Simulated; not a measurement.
# What TiSi (model cell, started as CsCl type) distorts into, part 3 of 3

Which phase does TiSi (model cell, started as CsCl type) fall into along its unstable mode, and how much energy does it gain?

DFT PBEsol, scalar-relativistic, plane waves, PAW.

So far. Step 4 (The mode frozen in, largest atomic shift 0.32 Å): The run ends at a pressure of -1.96 GPa, with forces up to 0.42 eV/Å. Step 5 (Energy along the mode, all amplitudes (two of the runs …): The lowest of the steps tried is at 0.32 Å, 64.5 meV/atom below the parent; the bottom of the well need not coincide with a step. The relaxed cell has a, b, c = 5.841, 7.214, 2.682 Å (conventional setting).

The structure was built from a prototype and need not be the compound's stable phase.

## (7) Modes of the new phase, k-mesh 12×8×8

A relaxed structure may still be a saddle point, so its zone-centre modes are computed. No field response is asked, since the mesh shows no gap.

Input file input.yaml:

```yaml
crystal:
  lattice:
    - [-2.6816964407, 0.0, 0.0]
    - [0.0, -2.9204917449, -3.6067970935]
    - [0.0, -2.9204917449, 3.6067970935]
  atoms:
    - { symbol: Ti, position: [0.0, -0.0391318882, 0.0391318882] }
    - { symbol: Ti, position: [0.0, 0.5391318882, 0.4608681118] }
    - { symbol: Si, position: [0.5, 0.043535226, 0.543535226] }
    - { symbol: Si, position: [0.5, 0.456464774, -0.043535226] }
kpoints:
  mp_grid: { grid: [12, 8, 8] }
hamiltonian:
  xc: pbesol
scf:
  occupations: { method: methfessel_paxton, width: 0.15 }
output:
  eigenvalues: true
phonons:
  method: dfpt
```

Run with:

```sh
$ dft run input.yaml --threads 4 --pin off --max-ram 7168MiB --backend cpu --events-out ev --progress --plain --runs-dir out
```

Numbers of over 12 decimals in the logs are rounded to 6 here.

Output:

```text
zone centre: on kpoints.mp_grid the ground state, and the responses unless they are solved on pairs of k-points, stand on 238 of the mesh's 768 k-points, reduced under 2 symmetry operations, with k and −k counted as one. Each operation leaves every solved displacement unchanged or reverses it
[...]
Crystal: 4 atoms, lattice volume = 56.496 Å³
Basis set: ecut = 420 eV, 1105 PW (Γ), exchange–correlation on 36×64×64 points (8 copies of the dense FFT grid, shifted against one another)
Bands: 20, of which v1, the nominal top of the filled ones, is band 16 counted from 1 (15 counted from 0)
Symmetry: 8 space group operations
k-points: 238 of 768 (irreducible under 2 space group operations, time reversal used)
[...]
SCF iter   1: F=—  HF=-6193.271406 eV  |F-HF|=—  |Δ(HF+E_count)|=         —  Δρ=4.94e-3  dr2=9.14e-3  ethr=1.77e-3  ⟨swp⟩=5.1  Hψ=48683  notcnv=0
automatic band count: the SCF goes on with 24 bands, as 20 were too few: they end inside the smearing window of the response
[...]
SCF iter   2: F=—  HF=-6193.269568 eV  |F-HF|=—  |Δ(HF+E_count)|=   1.84e-3  S|Δr|=    0.00e0  Δρ=2.65e-3  dr2=3.05e-3  ethr=2.86e-5  ⟨swp⟩=1.1  Hψ=7636  notcnv=0
[...]
SCF iter   8: F=-6193.268915 eV  HF=-6193.268915 eV  |F-HF|=0.00e0  |Δ(HF+E_count)|=  3.46e-11  S|Δr|=    0.00e0  Δρ=1.05e-7  dr2=5.27e-12  ethr=1.00e-12  ⟨swp⟩=8.2  Hψ=25644  notcnv=0
SCF 1 converged in 8 iterations: F = -6193.268915 eV  dr2 = 5.27e-12
[...]
DFPT response loops at Γ: preconditioner auto → Kerker (q_TF=auto, 2.482 Å⁻¹) (partly filled bands, converged f_vac=0.000); β = 1.00, the filter's whole step (`scf.mixing.beta` (0.50) is not read by the response loops under this deck's `scf.mixing.preconditioner`; to damp them name `kerker` or `kerker_dos`, under which they read `scf.mixing.beta`, and type it under 1.00, their step now; both keys bind the ground state too); Broyden in place of MSR1
SCF converged after 8 iterations
[...]
Free energy (F): -6193.268915 eV
[...]
Internal energy: -6193.269484 eV  (E = F + TS)
E sigma→0 (E₀):  -6193.269057 eV
Entropy (-TS):   0.000569 eV (0.142 meV/atom)
Fermi energy:    13.985396 eV
[...]
--- Band table (eV; the first three rows and the last of 238) ---
  k-point 0: bands = [... 12 lower, 11.1420, 11.9235, 12.4210, 12.5269, 15.6347, 15.8772, 16.0132, 16.4507, ... 4 higher]
  k-point 1: bands = [... 12 lower, 11.1718, 11.9748, 12.3938, 12.7303, 15.5139, 15.8918, 15.9922, 16.4213, ... 4 higher]
  k-point 2: bands = [... 12 lower, 10.7881, 12.1380, 12.4722, 12.9481, 15.3197, 15.9049, 15.9621, 16.3514, ... 4 higher]
  k-point 237: bands = [... 12 lower, 10.9029, 11.0698, 12.4721, 12.8280, 14.1045, 14.1387, 14.3958, 15.0085, ... 4 higher]
--- Phonons (Γ-DFPT): 6 representative perturbations + reference, on 238 of 768 k-points (Σ response iterations 18) ---
  k mesh reduced under 2 symmetry operations, with k and −k counted as one. Each operation leaves every solved displacement unchanged or reverses it
  ASR residual: 5.834e-5 → 0.000e0 eV/Å²; symmetrization residual: 1.081e-6 eV/Å²
  ASR residual per site (eV/Å²): 5.83e-5 5.83e-5 2.62e-5 2.62e-5
  Γ frequencies (cm⁻¹): -34.96 0.00 0.00 0.00 162.89 188.23 195.41 223.28 277.19 334.56 334.57 417.28
  non-analytic LO–TO correction: not included (Born effective charges unavailable; polar crystals: no LO–TO splitting at Γ)
```

It took 41 s on 4 threads of Arm Neoverse V2, shared host; peak memory 1.2 GiB; 2.5 min of CPU time.

This step gave:

```yaml
sum_rule_residual_before_enforcement: 5.83e-5 eV/Å²
point_group: mmm
highest_optical_mode_at_the_zone_centre_no_lo_to_term: 417.3 cm⁻¹
lowest_optical_zone_centre_mode: -34.96 cm⁻¹
```

Patterns of degenerate modes are one choice out of their space. Modes at Γ, with each element's share of the kinetic energy (negative means imaginary):

| mode | frequency (cm⁻¹) | symmetry | Ti % | Si % |
| --- | --- | --- | --- | --- |
| 1 | -35.0 | B3g | 100 | 0 |
| 2 | 0.0 | acoustic | 63 | 37 |
| 3 | 0.0 | acoustic | 63 | 37 |
| 4 | 0.0 | acoustic | 63 | 37 |
| 5 | 162.9 | B1g | 62 | 38 |
| 6 | 188.2 | Ag | 87 | 13 |
| 7 | 195.4 | B2g | 0 | 100 |
| 8 | 223.3 | B1u | 37 | 63 |
| 9 | 277.2 | B3u | 37 | 63 |
| 10 | 334.6 | not assigned | 37 | 63 |
| 11 | 334.6 | not assigned | 38 | 62 |
| 12 | 417.3 | Ag | 13 | 87 |

Displacements in mode 1 (-35.0 cm⁻¹), the largest set to 1:
```
Ti1  1.00  0.00  0.00
Ti2 -1.00  0.00  0.00
Si3  0.00  0.00  0.00
Si4  0.00  0.00  0.00
```

Displacements in mode 12 (417.3 cm⁻¹), the largest set to 1:
```
Ti1  0.00  0.00 -0.30
Ti2  0.00  0.00  0.30
Si3  0.00 -1.00  0.00
Si4  0.00  1.00  0.00
```

Before it was imposed, the acoustic sum rule was missed by 5.8e-5 eV/Å². Small misses are needed for a sound result but don't prove that mesh and cutoff are converged. The lowest optical mode is imaginary, 35.0i cm⁻¹, so the energy falls along it.

## (8) Outcome

```yaml
unstable_mode_of_the_parent: q = (0, -0.5, -0.5), 191i cm⁻¹
depth_at_the_lowest_point_sampled: 64.5 meV/atom
largest_atomic_shift_at_that_point: 0.32 Å
space_group_reached_within_0p01_a: Cmmm
energy_gained_over_the_parent_first_relaxation_on_the_mesh_of_the_frozen_mode: 270 meV/atom
volume_per_atom_phase_reached: 14.1 Å³
lowest_optical_zone_centre_mode_phase_reached: -35.0 cm⁻¹
highest_optical_mode_at_the_zone_centre_no_lo_to_term_phase_reached: 417 cm⁻¹
```

**Reading.** Along this mode the structure falls into Cmmm, 270 meV/atom below the parent. At the parent's cell the well is 64.51 meV/atom deep on the steps tried, with its lowest point at a shift of 0.32 Å. Relaxing atoms and cell changes the gain by +205.65 meV/atom against the lowest step (energies at zero smearing). Most of the total comes from this relaxation. The new phase still has an imaginary mode at the zone centre of its cell, so it is a saddle point on the way to a lower structure. Of the 4 patterns followed to their end from this parent, this one reaches the lowest energy. Each path keeps the symmetry of its pattern, so a lower phase may lie along a pattern not tried. With no gap, or one that is small against the smearing, the frequencies hang on the k mesh and the smearing, most of all near Kohn anomalies. The starting cell was built on a prototype and not taken from a measurement, so the phase need not exist.

[Logs are printed without paths, hosts, clocks, repeated set-up lines and the standing remarks that a program may print on its own settings, such as how far it seeks lower states.]

[Hosts, paths, dates, database ids (printed as entryN), source tags and the programs' standing remarks are cut or masked in the printed files.]
